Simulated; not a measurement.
# Phonon-limited resistivity of Ti-Pt-Pt-Ti stack of (100) layers, part 2 of 4

Question: is the lattice of Ti-Pt-Pt-Ti stack of (100) layers stable, and if so, what are its coupling constant and resistivity?

DFT PBEsol, scalar-relativistic, plane waves, PAW; PAW set soft_1.

So far: The starting structure; Rough relaxation; Relaxing cell and atoms.

### Step 4. Relaxing tightly for phonons

Phonons are second derivatives about the minimum, so the remaining forces must be small: the thresholds are tightened.

File input.yaml:

```yaml
crystal:
  lattice:
    - [2.7400994012, 0.0, 0.0]
    - [0.0, 2.7400994012, 0.0]
    - [0.0, 0.0, 35.5600002624]
  atoms:
    - { symbol: Ti, position: [0.0, 0.0, 0.1557636469] }
    - { symbol: Pt, position: [0.5, 0.5, 0.2071850094] }
    - { symbol: Pt, position: [0.0, 0.0, 0.2675056508] }
    - { symbol: Ti, position: [0.5, 0.5, 0.3189270133] }
  periodic: [true, true, false]
kpoints:
  mp_grid: { grid: [9, 9, 1] }
hamiltonian:
  xc: pbesol
  pseudopotentials: { kind: paw, paw: { folder: soft_1 }, xc_functional: pbe }
scf:
  occupations: { method: methfessel_paxton, width: 0.2 }
output:
  forces: true
  stress: true
  eigenvalues: true
relax:
  adjacent_minimum: "off"
  f_tol: 0.001
  max_steps: 60
  cell: { stress_2d_tol: 0.002 }
```

Run with:

```console
> dft run input.yaml --threads 4 --pin off --max-ram 12288MiB --backend cpu --events-out ev --progress --plain --runs-dir out
```

Numbers of over 12 decimals in the logs are rounded to 6 here.

The log of the run:

```text
[the first part of the log is left out]
  E_aug_tail   = 0.002027  (compensation charges beyond the density's cutoff)
  E_ewald      = 135684.238754
  E_core_change = 0.852832  (= ΣΔE_core)
  E_smearing   = 0.008636  (= −TS)
  E_closure    = 0.000000  (closes the sum)
  Σ components = -29718.472280   (vs F -29718.472280, Δ=0.00e0)
--- Forces (eV/Å), atoms counted from 1 ---
  atom   1  Ti     0.00000000     0.00000000    -0.00001284
  atom   2  Pt     0.00000000     0.00000000     0.00000242
[...]
0.000000       0.000137       0.000000
        0.000000       0.000000       0.000000
  P = ½ c Tr σ = 0.0001 N/m
--- Band table (eV; the first three rows and the last of 15) ---
[...]
--- Relaxed structure (7 steps of the walk, 7 accepted, 2 SCFs on fresh bases) ---
[...]
cell:  # Å, volume = 263.6241 Å³
    - [2.722774, 0, 0]
    - [0, 2.722774, 0]
    - [0, 0, 35.5600002624]
  atoms:
    - { symbol: Ti, position: [0, 0, 0.154731] }
    - { symbol: Pt, position: [0.5, 0.5, 0.207122] }
    - { symbol: Pt, position: [0, 0, 0.267568] }
    - { symbol: Ti, position: [0.5, 0.5, 0.319959] }
```

Wall time 27 s (4 threads of Arm Neoverse V1, shared host); peak memory 0.69 GiB.

The steps of the relaxation:

```
step  energy less that of the first step (eV)  largest force component (eV/Å)  volume (Å³)
   1                                   0.0000                          0.1176       266.99
   2                                  -0.0058                          0.0946       264.20
   3                                  -0.0067                          0.0244       263.17
   4                                  -0.0068                          0.0023       263.67
   5                                  -0.0069                          0.0011       263.61
   6                                  -0.0069                          0.0000       263.62
   7                                  -0.0066                          0.0001       263.62
   8                                  -0.0066                          0.0000       263.62
   9                                  -0.0066                          0.0000       263.62
```

The log counts 2 steps on a newly chosen plane-wave basis, not all of them marked here; energy and pressure can jump at such steps.

```
cell as run  before  after  change
      a (Å)   2.740  2.723  -0.6 %
      b (Å)   2.740  2.723  -0.6 %
```

The atoms that moved most (Å, along periodic axes as changes of fractional coordinates times the final cell, across vacuum about the mean position):

```
atom     dx     dy      dz  length
 Ti1  0.000  0.000  -0.037   0.037
 Ti4  0.000  0.000   0.037   0.037
```

Final coordinates:

```xyz
4
Lattice="2.7228 0.0000 0.0000 0.0000 2.7228 0.0000 0.0000 0.0000 35.5600" Properties=species:S:1:pos:R:3
Ti    0.0000    0.0000    5.5022
Pt    1.3614    1.3614    7.3653
Pt    0.0000    0.0000    9.5147
Ti    1.3614    1.3614   11.3778
```

The relaxation ends with a largest force component of 1.3e-5 eV/Å.

### Step 5. Phonons by linear response: q 2×2×1, k 6×6×1

Couplings are defined for a stable lattice alone, so phonons come first.

input.yaml, the sections that differ from step 4:

```yaml
crystal:
  lattice:
    - [2.7227743583, 0.0, 0.0]
    - [0.0, 2.7227743583, 0.0]
    - [0.0, 0.0, 35.5600002624]
  atoms:
    - { symbol: Ti, position: [0.0, 0.0, 0.1547313217] }
    - { symbol: Pt, position: [0.5, 0.5, 0.2071222835] }
    - { symbol: Pt, position: [0.0, 0.0, 0.2675683767] }
    - { symbol: Ti, position: [0.5, 0.5, 0.3199593385] }
  periodic: [true, true, false]
kpoints:
  mp_grid: { grid: [6, 6, 1] }
output:
  eigenvalues: true
phonons:
  method: dfpt
  qmesh: [2, 2, 1]
  temperatures: { t_max: 1000, t_step: 50 }
  qpath:
    path: [[0.0, 0.0, 0.0], [0.0, 0.5, 0.0], [0.5, 0.5, 0.0], [0.0, 0.0, 0.0]]
    npoints: 10
# hamiltonian, scf: as in step 4
# relax: removed
```

The log of the run:

```text
Warning: crystal.symmetry: narrowed to the stabiliser of the run's FFT grids — unitary ops 16 → 8. A phonons.method: dfpt run fills in the rows of the dynamical matrix that it does not solve by its symmetry operations, which is exact only for operations that map its FFT grids onto themselves: filled in by any other, the frequencies could depend on the order in which like atoms are typed, or, by more than the grids' own error, on where the crystal sits among the grids' points. Excluded: 8 operations. The run can therefore solve more perturbations, solve them on more k-points, or both, and cost more. [rest of the remark cut]
[...]
Crystal: 4 atoms, lattice volume = 263.624 Å³
Basis set: ecut = 420 eV, 5251 PW (Γ), exchange–correlation on 40×40×480 points (8 copies of the dense FFT grid, shifted against one another)
Bands: 36, of which v1, the nominal top of the filled ones, is band 30 counted from 1 (29 counted from 0)
Symmetry: 16 space group operations
k-points: 10 of 36 (irreducible under 8 space group operations)
[...]
SCF iter   1: F=—  HF=-29723.361869 eV  |F-HF|=—  |Δ(HF+E_count)|=         —  Δρ=8.78e-2  dr2=6.87e1  ethr=3.10e-3  ⟨swp⟩=12.4  Hψ=2478  notcnv=0
[...]
SCF iter  15: F=-29718.537092 eV  HF=-29718.537092 eV  |F-HF|=1.58e-9  |Δ(HF+E_count)|=   3.45e-9  S|Δr|=    0.00e0  Δρ=4.04e-8  dr2=1.69e-12  ethr=1.00e-12  ⟨swp⟩=17.2  Hψ=2965  notcnv=0
SCF 1 converged in 15 iterations: F = -29718.537092 eV  dr2 = 1.69e-12
[...]
phonons: the bands overlap, so this run is a metal and interpolates without the dipole-dipole term. If the crystal is really an insulator or semiconductor, its LO-TO splitting is missing
NSCF: frozen V_eff on 10 k-points
WARN: eigensolver did not converge (k=1): 1 band(s) unlocked after 3 eigensolves, warm-restarted (20 sweeps on the last) at ethr=2.25e-12 eV (storage-precision floor; scheduled 1.00e-12 eV) (lowest unlocked band 35, counted from 0; max residual 7.60e-6 eV among the unlocked bands, 7.60e-6 eV over every band; other slots of this pass that fall short are told together in one closing line; warning suppressed until the next SCF loop or pass starts)
[...]
DFPT response loops at q = (0, 0, 0) (fractional): preconditioner auto → none (partly filled bands, converged f_vac=0.713); β = 0.50; Broyden in place of MSR1
[...]
SCF converged after 15 iterations
Stability not checked: this state was not tested for a lower state beside it, because cold or Methfessel-Paxton smearing, or corrected tetrahedra, fill the levels in a way that the test cannot read (fill_not_monotonic; see scf.lower_state_search)
Free energy (F): -29718.537092 eV
[...]
Internal energy: -29718.550500 eV  (E = F + TS)
E sigma→0 (E₀):  -29718.540444 eV
Entropy (-TS):   0.013408 eV (3.352 meV/atom)
Fermi energy:    -4.604241 eV
Step filling:    the computed levels leave a gap of 0.0503 eV = 0.3 smearing widths at the electron count; against every level under it full and every level over it empty, smearing changes F+E_penalty+E_count by -1.086 meV and its σ→0 estimate by -4.438 meV
[...]
--- Band table (eV; the first three rows and the last of 10) ---
  k-point 0: bands = [... 26 lower, -6.1430, -5.7366, -5.5445, -5.4698, -5.2769, -4.8514, -4.4585, -4.3029, ... 2 higher]
  k-point 1: bands = [... 26 lower, -5.8845, -5.7610, -5.4594, -5.2009, -5.0607, -5.0272, -4.3961, -4.0170, ... 2 higher]
  k-point 2: bands = [... 26 lower, -6.5416, -5.9660, -5.3105, -5.2189, -4.7540, -4.6323, -3.6171, -3.0694, ... 2 higher]
  k-point 9: bands = [... 26 lower, -4.6749, -4.6749, -4.0395, -4.0395, -3.3084, -3.3084, -2.2114, -2.2114, ... 2 higher]
--- Phonons (Γ-DFPT): 8 representative perturbations + reference (Σ response iterations 46) ---
  ASR residual: 4.043e-5 → 0.000e0 eV/Å²; symmetrization residual: 1.504e-5 eV/Å²
  The last average, over the group as it would stand without the narrowing to the FFT grids, took up to 8.214e-6 eV/Å² of the zone centre's force constants
  ASR residual per site (eV/Å²): 1.41e-5 3.79e-5 4.04e-5 2.54e-5
  Γ frequencies (cm⁻¹): 0.00 0.00 0.00 51.03 51.03 119.41 137.87 137.87 139.51 139.51 225.50 253.34
--- Phonons (arbitrary-q DFPT): 3 irreducible q on the 2×2×1 mesh ---
  q = [0.0000, 0.0000, 0.0000] (star 1, of the zone-centre solve; hermiticity 2.49e-6, symmetrization 4.85e-12, taken by the last average 6.79e-7): -0.00 -0.00 0.00 51.03 51.03 119.41 137.87 137.87 139.51 139.51 225.50 253.34
  q = [0.0000, -0.5000, 0.0000] (star 2, 12 solved perturbations on 16 of 36 k-point pairs; hermiticity 1.22e-6, symmetrization 1.14e-8, taken by the last average 4.30e-7): 87.52 87.52 100.61 100.61 116.02 116.02 138.46 138.46 212.28 212.28 272.47 272.47
  q = [-0.5000, -0.5000, 0.0000] (star 1, 8 solved perturbations in 104 linear systems a pass and spin channel, the states on 16 of 36 k-point pairs; hermiticity 1.28e-6, symmetrization 2.67e-9, taken by the last average 3.30e-7): 122.28 122.28 133.21 133.21 182.68 182.68 188.91 188.91 282.02 282.02 290.87 290.87
  sum rule: each row above includes the acoustic sum rule's correction from the zone centre's row sums; it moved no ω² by more than (0.38 cm⁻¹)²
  mesh force constants: q→R imaginary residual 9.44e-18; ASR residual 4.043e-5 → 0.000e0 eV/Å²; symmetrization residual 1.421e-14 eV/Å²
  interpolated dispersion: 31 rows × 12 modes
  density of states and harmonic sums: on the 24×24×1 q-mesh, interpolated from the force constants of a 2×2×1 supercell (no non-analytic term)
  largest difference from the sums on the solved wave vectors: F 1.09e-1 eV, S 1.73e-4 and C_V 6.42e-5 eV/K
  zero-point energy: 0.119545 eV/cell   skipped modes (ω ≤ 0): 3   left out of the sums: 4.34e-4 of the cell's modes: C_V's classical limit lies that fraction below 3 k_B per atom; for a crystal, a wire or a layer, F and S can be off by more, and a phonons.interpolated_qmesh denser along its periods is the remedy for the sampling
```

It took 2.8 min on 4 threads; peak memory 1.1 GiB.

In the SCF lines HF is the Harris–Foulkes energy and dr2 the Hartree energy of the density residual, in eV; the loop may stop once dr2 is under the threshold and the program's other checks hold. Hψ counts applications of the Hamiltonian.

Numbers from this step:

| Property | Result |
| --- | --- |
| zero point energy | 0.1195 eV/cell |
| share of imaginary modes in the plain interpolation between solved wavevectors | 0 |
| highest frequency, solved or plainly interpolated | 290.9 cm⁻¹ |

Solved on the 2×2×1 mesh alone; all other wavevectors are interpolated. Phonon branches along the path, in cm⁻¹:

```
  point  branch 1  branch 2  branch 3  branch 4  branch 9  branch 10  branch 11  branch 12
      Γ         0         0         0        51       140        140        226        253
halfway        57        64        68        96       208        215        216        227
      X        88        88       101       101       212        212        272        272
halfway       122       122       133       133       215        215        280        280
      M       122       122       133       133       282        282        291        291
halfway        85        95       127       138       211        215        218        219
      Γ         0         0         0        51       140        140        226        253
```

Among the solved wavevectors the lowest mode, translations apart, is 51 cm⁻¹, so these are real on this k mesh.

[end of part 2 of 4]

[Logs are printed without paths, hosts, clocks, repeated set-up lines and the standing remarks that a program may print on its own settings, such as how far it seeks lower states.]

[Hosts, paths, dates, database ids (printed as entryN), source tags and the programs' standing remarks are cut or masked in the printed files.]
